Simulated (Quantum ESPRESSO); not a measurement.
# The (110) face of zinc-blende AlAs (10-atom slab): surface electronic structure

How far below the vacuum do the levels of the (110) face of zinc-blende AlAs (10-atom slab) lie, and where along the normal do they sit?

Method: DFT, PBEsol, plane waves, ultrasoft GBRV pseudopotentials, scalar-relativistic, in Quantum ESPRESSO 7.5.

## 1. The structure

The cell holds 10 atoms: 5 As and 5 Al. Its edges and angles: a = 4.003 Å, b = 5.661 Å, c = 22.306 Å, α = 90.0°, β = 90.0°, γ = 90.0°. It derives from AlAs. How the cell was made: stoichiometric; both faces alike; atomic planes: 5. Regions: L1, 2 atoms (1 Al and 1 As); L2, 2 atoms (1 Al and 1 As); L3, 2 atoms (1 Al and 1 As); rest, 4 atoms (2 Al and 2 As). Vacuum lies along c.

## 2. Relaxation

Levels and vacuum steps follow bond lengths, so the atoms are relaxed first. 2 atoms are held to stand for the bulk.

relax.in reads:

```
&control
  calculation = 'relax'
  prefix = 'pes'
  outdir = './tmp'
  pseudo_dir = './pp'
  tprnfor = .true.
  nstep = 45
  forc_conv_thr = 0.00117
/
&system
  ibrav = 0
  nat = 10
  ntyp = 2
  ecutwfc = 40.0
  ecutrho = 200.0
  occupations = 'smearing'
  nbnd = 30
  smearing = 'fd'
  degauss = 0.00147
/
&electrons
  conv_thr = 6e-08
  mixing_beta = 0.3
  electron_maxstep = 120
  mixing_mode = 'local-TF'
/
&ions
/
ATOMIC_SPECIES
As 74.9216 as_pbesol_v1.uspp.F.UPF
Al 26.9815 al_pbesol_v1.uspp.F.UPF
CELL_PARAMETERS angstrom
 4.002931488 0.000000000 0.000000000
 0.000000000 5.661000000 0.000000000
 0.000000000 0.000000000 22.305862977
ATOMIC_POSITIONS crystal
As 0.500000000 0.250000000 0.686181162
Al 0.000000000 0.000000000 0.668248657
Al 0.500000000 0.500000000 0.589728236
As 0.000000000 0.750000000 0.589728236
Al 0.000000000 0.000000000 0.500000000 0 0 0
As 0.500000000 0.250000000 0.500000000 0 0 0
Al 0.500000000 0.500000000 0.410271764
As 0.000000000 0.750000000 0.410271764
Al 0.000000000 0.000000000 0.331751343
As 0.500000000 0.250000000 0.313818838
K_POINTS automatic
6 4 1 0 0 0
```

On the command line:

```console
OMP_NUM_THREADS=1 mpirun -n 4 pw.x -nk 2 -in relax.in > relax.out
```

Output:

```text
Program PWSCF v.7.5 starts

     This program is part of the open-source Quantum ESPRESSO suite
     for quantum simulation of materials; please cite
         "P. Giannozzi et al., J. Phys.:Condens. Matter 21 395502 (2009);
         "P. Giannozzi et al., J. Phys.:Condens. Matter 29 465901 (2017);
         "P. Giannozzi et al., J. Chem. Phys. 152 154105 (2020);
          URL
     in publications or presentations arising from this work. More details at

     Parallel version (MPI & OpenMP), running on       4 processor cores
     Number of MPI processes:                 4
     Threads/MPI process:                     1

     MPI processes distributed on     1 nodes
     120713 MiB available memory on the printing compute node when the environment starts

     Current dimensions of program PWSCF are:
     Max number of different atomic species (ntypx) = 10
     Max number of k-points (npk) =  40000
     Max angular momentum in pseudopotentials (lmaxx) =  4
     Message from routine setup:
     using ibrav=0 with symmetry is DISCOURAGED, use correct ibrav instead

     K-points division:     npool     =       2
     R & G space division:  proc/nbgrp/npool/nimage =       2
     Subspace diagonalization in iterative solution of the eigenvalue problem:
     a serial algorithm will be used

     Parallelization info
     --------------------
     sticks:   dense  smooth     PW     G-vecs:    dense   smooth      PW
     Min         645     518    151                81447    58330    9179
     Max         646     519    152                81452    58343    9182
     Sum        1291    1037    303               162899   116673   18361

     Using Slab Decomposition

     bravais-lattice index     =            0
     lattice parameter (alat)  =       7.5644  a.u.
     unit-cell volume          =    3411.0410 (a.u.)^3
     number of atoms/cell      =           10
     number of atomic types    =            2
     number of electrons       =        40.00
     number of Kohn-Sham states=           30
     kinetic-energy cutoff     =      40.0000  Ry
     charge density cutoff     =     200.0000  Ry
     scf convergence threshold =      6.0E-08
     mixing beta               =       0.3000
     number of iterations used =            8  local-TF  mixing
     energy convergence thresh.=      1.0E-04
     force convergence thresh. =      1.2E-03
     Exchange-correlation= SLA  PW   PSX  PSC
                           (   1   4  10   8   0   0   0)
     nstep                     =           45

     celldm(1)=   7.564444  celldm(2)=   0.000000  celldm(3)=   0.000000
     celldm(4)=   0.000000  celldm(5)=   0.000000  celldm(6)=   0.000000

     crystal axes: (cart. coord. in units of alat)
               a(1) = (   1.000000   0.000000   0.000000 )
               a(2) = (   0.000000   1.414214   0.000000 )
               a(3) = (   0.000000   0.000000   5.572382 )

     reciprocal axes: (cart. coord. in units 2 pi/alat)
               b(1) = (  1.000000  0.000000  0.000000 )
               b(2) = (  0.000000  0.707107  0.000000 )
               b(3) = (  0.000000  0.000000  0.179456 )

     PseudoPot. # 1 for As read from file:
     ./pp/as_pbesol_v1.uspp.F.UPF
     Pseudo is Ultrasoft + core correction, Zval =  5.0
     Generated by new atomic code, or converted to UPF format
     Using radial grid of  875 points,  6 beta functions with:
                l(1) =   0
                l(2) =   0
                l(3) =   1
                l(4) =   1
                l(5) =   2
                l(6) =   2
     Q(r) pseudized with  8 coefficients,  rinner =    1.300   1.300   1.300
                                                       1.300   1.300

     PseudoPot. # 2 for Al read from file:
     ./pp/al_pbesol_v1.uspp.F.UPF
     Pseudo is Ultrasoft + core correction, Zval =  3.0
     Generated by new atomic code, or converted to UPF format
     Using radial grid of  893 points,  3 beta functions with:
                l(1) =   0
                l(2) =   1
                l(3) =   2
     Q(r) pseudized with  8 coefficients,  rinner =    0.900   0.900   0.900
                                                       0.900   0.900

     atomic species   valence    mass     pseudopotential
     As                5.00    74.92160     As( 1.00)
     Al                3.00    26.98150     Al( 1.00)

      4 Sym. Ops. (no inversion) found

   Cartesian axes

     site n.     atom                  positions (alat units)
         1        As     tau(   1) = (   0.5000000   0.3535534   3.8236635  )
         2        Al     tau(   2) = (   0.0000000   0.0000000   3.7237367  )
         3        Al     tau(   3) = (   0.5000000   0.7071068   3.2861909  )
         4        As     tau(   4) = (   0.0000000   1.0606602   3.2861909  )
         5        Al     tau(   5) = (   0.0000000   0.0000000   2.7861910  )
         6        As     tau(   6) = (   0.5000000   0.3535534   2.7861910  )
         7        Al     tau(   7) = (   0.5000000   0.7071068   2.2861910  )
         8        As     tau(   8) = (   0.0000000   1.0606602   2.2861910  )
         9        Al     tau(   9) = (   0.0000000   0.0000000   1.8486452  )
        10        As     tau(  10) = (   0.5000000   0.3535534   1.7487184  )

     number of k points=    12  Fermi-Dirac smearing, width (Ry)=  0.0015
                       cart. coord. in units 2pi/alat
        k(    1) = (   0.0000000   0.0000000   0.0000000), wk =   0.0833333
        k(    2) = (   0.0000000   0.1767767   0.0000000), wk =   0.1666667
        k(    3) = (   0.0000000  -0.3535534   0.0000000), wk =   0.0833333
        k(    4) = (   0.1666667   0.0000000   0.0000000), wk =   0.1666667
        k(    5) = (   0.1666667   0.1767767   0.0000000), wk =   0.3333333
        k(    6) = (   0.1666667  -0.3535534   0.0000000), wk =   0.1666667
        k(    7) = (   0.3333333   0.0000000   0.0000000), wk =   0.1666667
        k(    8) = (   0.3333333   0.1767767   0.0000000), wk =   0.3333333
        k(    9) = (   0.3333333  -0.3535534   0.0000000), wk =   0.1666667
        k(   10) = (  -0.5000000   0.0000000   0.0000000), wk =   0.0833333
        k(   11) = (  -0.5000000   0.1767767   0.0000000), wk =   0.1666667
        k(   12) = (  -0.5000000  -0.3535534   0.0000000), wk =   0.0833333

     Dense  grid:   162899 G-vectors     FFT dimensions: (  36,  50, 192)

     Smooth grid:   116673 G-vectors     FFT dimensions: (  32,  45, 180)

     Estimated max dynamical RAM per process >     212.96 MB

     Estimated total dynamical RAM >     812.09 MB

     Initial potential from superposition of free atoms

[...]
per-process dynamical memory:   126.2 Mb

     Self-consistent Calculation

[...]
End of self-consistent calculation

          k = 0.0000 0.0000 0.0000 ( 14611 PWs)   bands (ev):

[...]
k = 0.0000 0.1768 0.0000 ( 14576 PWs)   bands (ev):

[...]
k = 0.0000-0.3536 0.0000 ( 14602 PWs)   bands (ev):

[...]
k = 0.1667 0.0000 0.0000 ( 14563 PWs)   bands (ev):

[...]
k = 0.1667 0.1768 0.0000 ( 14604 PWs)   bands (ev):

[...]
2.6899   3.1175   3.4118   3.6032   3.8481   3.9863

          k = 0.1667-0.3536 0.0000 ( 14598 PWs)   bands (ev):

[...]
2.7046   3.2847   3.3297   3.5375   3.7709   3.8263

          k = 0.3333 0.0000 0.0000 ( 14557 PWs)   bands (ev):

[...]
2.3763   2.6558   2.7068   3.1297   3.6510   3.6963

          k = 0.3333 0.1768 0.0000 ( 14550 PWs)   bands (ev):

[...]
2.4579   2.9918   3.0279   3.5882   3.7977   4.5062

          k = 0.3333-0.3536 0.0000 ( 14572 PWs)   bands (ev):

[...]
2.8328   2.9371   3.5145   3.8633   4.2119   4.2626

          k =-0.5000 0.0000 0.0000 ( 14584 PWs)   bands (ev):

[...]
-5.5318  -5.3238  -3.9456  -3.6977  -3.2741  -2.8249  -2.8103  -2.2853
    -2.2030  -2.0663  -1.7428  -1.3700  -0.1625   0.6372   1.5316   1.6133
     1.9836   2.2533   3.1242   3.2597   3.3647   3.8269

          k =-0.5000 0.1768 0.0000 ( 14528 PWs)   bands (ev):

   -11.2328 -11.0536 -10.9186 -10.4596 -10.3595  -6.1980  -5.8182  -5.7736
    -5.7226  -5.6975  -3.5753  -3.4405  -3.3767  -2.9962  -2.9438  -2.3442
    -2.1468  -1.9087  -1.5954  -1.2818   0.4944   0.7395   2.0158   2.1446
     2.2888   2.3408   2.9434   3.2010   3.9678   4.0014

          k =-0.5000-0.3536 0.0000 ( 14584 PWs)   bands (ev):

   -11.1838 -11.0195 -10.8820 -10.4402 -10.3473  -6.5963  -6.0686  -6.0259
    -5.7194  -5.5232  -3.8066  -3.7175  -3.3577  -2.9518  -2.4344  -2.3598
    -2.3302  -1.9018  -1.2915  -1.2389   0.8273   1.6621   2.1358   2.4235
     2.6591   3.3786   3.4522   3.7835   3.8315   3.9867

     the Fermi energy is    -0.4852 ev

!    total energy              =    -233.38146156 Ry
[...]
smearing contrib. (-TS)   =      -0.00000000 Ry
     internal energy E=F+TS    =    -233.38146156 Ry

     The total energy is F=E-TS. E is the sum of the following terms:
     one-electron contribution =    -519.14177964 Ry
     hartree contribution      =     269.71795767 Ry
     xc contribution           =    -177.46578589 Ry
     ewald contribution        =     193.50814629 Ry

     convergence has been achieved in  10 iterations

[...]
Forces acting on atoms (cartesian axes, Ry/au):

[...]
atom    3 type  2   force =     0.00000000    0.00372151    0.00006831
     atom    4 type  1   force =     0.00000000   -0.00207844    0.00207510
     atom    5 type  2   force =     0.00000000   -0.00972288    0.00000000
     atom    6 type  1   force =     0.00000000    0.00500806    0.00000000
     atom    7 type  2   force =     0.00000000    0.00372151   -0.00006831
     atom    8 type  1   force =     0.00000000   -0.00207844   -0.00207510
     atom    9 type  2   force =     0.00000000   -0.00104584   -0.00083005
     atom   10 type  1   force =     0.00000000    0.00176017   -0.00164723

     Total force =     0.007756     Total SCF correction =     0.000054
     Energy error            =      1.8E-04 Ry
     Gradient error          =      3.7E-03 Ry/Bohr

     number of scf cycles    =  18
     number of bfgs steps    =  17

     energy             old  =    -233.3812794083 Ry
     energy             new  =    -233.3814615633 Ry

     CASE: energy            _new < energy            _old

     new trust radius        =       0.0135237158 bohr
     new conv_thr            =       0.0000000011 Ry

ATOMIC_POSITIONS (crystal)
As               0.5000000000        0.2750470705        0.6896472967
Al              -0.0000000000        0.0707014756        0.6569962821
Al               0.5000000000        0.4875654838        0.5933781878
As               0.0000000000        0.7399316515        0.5888216568
Al               0.0000000000        0.0000000000        0.5000000000    0   0   0
As               0.5000000000        0.2500000000        0.5000000000    0   0   0
Al               0.5000000000        0.4875654838        0.4066218122
As               0.0000000000        0.7399316515        0.4111783432
Al               0.0000000000        0.0707014756        0.3430037179
As               0.5000000000        0.2750470705        0.3103527033

     XML data file
     NEW-OLD atomic charge density approx. for the potential

[...]
per-process dynamical memory:   126.2 Mb

     Self-consistent Calculation

[...]
Threshold (ethr) on eigenvalues was too large:
     Diagonalizing with lowered threshold

[...]
total cpu time spent up to now is      366.7 secs

     total energy              =    -233.38154505 Ry
     estimated scf accuracy    <       0.00001245 Ry

     iteration #  3     ecut=    40.00 Ry     beta= 0.30
     Davidson diagonalization with overlap
     ethr =  3.11E-08,  avg # of iterations =  2.0

     negative rho (up, down):  4.870E-04 0.000E+00

     total cpu time spent up to now is      368.5 secs

     total energy              =    -233.38154659 Ry
     estimated scf accuracy    <       0.00000130 Ry

     iteration #  4     ecut=    40.00 Ry     beta= 0.30
     Davidson diagonalization with overlap
     ethr =  3.24E-09,  avg # of iterations =  1.8

     negative rho (up, down):  4.931E-04 0.000E+00

     total cpu time spent up to now is      370.2 secs

     total energy              =    -233.38154649 Ry
     estimated scf accuracy    <       0.00000081 Ry

     iteration #  5     ecut=    40.00 Ry     beta= 0.30
     Davidson diagonalization with overlap
     ethr =  2.03E-09,  avg # of iterations =  2.0

     negative rho (up, down):  4.921E-04 0.000E+00

     total cpu time spent up to now is      371.9 secs

     total energy              =    -233.38154658 Ry
     estimated scf accuracy    <       0.00000013 Ry

     iteration #  6     ecut=    40.00 Ry     beta= 0.30
     Davidson diagonalization with overlap
     ethr =  3.25E-10,  avg # of iterations =  2.8

     negative rho (up, down):  4.787E-04 0.000E+00

     total cpu time spent up to now is      373.7 secs

     total energy              =    -233.38154661 Ry
     estimated scf accuracy    <       0.00000006 Ry

     iteration #  7     ecut=    40.00 Ry     beta= 0.30
     Davidson diagonalization with overlap
     ethr =  1.45E-10,  avg # of iterations =  2.0

     negative rho (up, down):  4.755E-04 0.000E+00

     total cpu time spent up to now is      375.5 secs

     total energy              =    -233.38154661 Ry
     estimated scf accuracy    <       0.00000002 Ry

     iteration #  8     ecut=    40.00 Ry     beta= 0.30
     Davidson diagonalization with overlap
     ethr =  4.60E-11,  avg # of iterations =  2.2

     negative rho (up, down):  4.658E-04 0.000E+00

     total cpu time spent up to now is      377.2 secs

     total energy              =    -233.38154664 Ry
     estimated scf accuracy    <          7.5E-09 Ry

     iteration #  9     ecut=    40.00 Ry     beta= 0.30
     Davidson diagonalization with overlap
     ethr =  1.89E-11,  avg # of iterations =  2.3

     negative rho (up, down):  4.607E-04 0.000E+00

     total cpu time spent up to now is      379.0 secs

     total energy              =    -233.38154664 Ry
     estimated scf accuracy    <          1.6E-09 Ry

     iteration # 10     ecut=    40.00 Ry     beta= 0.30
     Davidson diagonalization with overlap
     ethr =  4.02E-12,  avg # of iterations =  4.0

     negative rho (up, down):  4.570E-04 0.000E+00

     tot
```

Wall time 8.4 min (4 MPI ranks of Intel Xeon 6975P-C (Granite Rapids), shared host).

The steps of the relaxation (22 of 26):

```csv
step,energy less that of the first step (eV),largest force (eV/Å)
1,0.0000,2.6631
2,-0.3794,1.5362
3,-0.6126,0.9117
5,-0.8450,0.9499
6,-0.9344,0.8106
7,-1.0080,0.7091
8,-1.0240,0.6701
9,-1.0328,0.5978
11,-1.0479,0.4641
12,-1.0537,0.4105
13,-1.0559,0.3954
14,-1.0585,0.3821
15,-1.0622,0.3625
16,-1.0681,0.3220
18,-1.0760,0.2500
19,-1.0771,0.2488
20,-1.0775,0.2548
21,-1.0779,0.2618
22,-1.0782,0.2659
24,-1.0790,0.2620
25,-1.0797,0.2515
26,-1.0800,0.2429
```

The atoms that moved most (Å):

```csv
atom,dx,dy,dz,length
Al2,0.000,0.425,-0.230,0.483
Al9,0.000,0.425,0.230,0.483
As10,0.000,0.171,-0.091,0.194
As1,0.000,0.171,0.091,0.194
Al3,0.000,-0.055,0.087,0.103
Al7,0.000,-0.055,-0.087,0.103
As4,0.000,-0.041,-0.004,0.041
As8,0.000,-0.041,0.004,0.041
```

Numbers from this step:

```yaml
free_energy: -3175.3205 eV
fermi_energy: -0.4662 eV
gap_on_the_k_mesh: 0.6841 eV
```

The relaxation ends 108 meV an atom lower, with a reported largest force of 0.24 eV/Å.

(Continued in part 2 of 5.)

[Logs are printed without paths, hosts, clocks, repeated set-up lines and the standing remarks that a program may print on its own settings, such as how far it seeks lower states.]

[Hosts, paths, dates, database ids (printed as entryN), source tags and the programs' standing remarks are cut or masked in the printed files.]

[Maps of the electrostatic potential energy from the unnamed code leave out the sawtooth potential of an applied field or a dipole correction, so their vacuum need not be flat; work functions include it.]
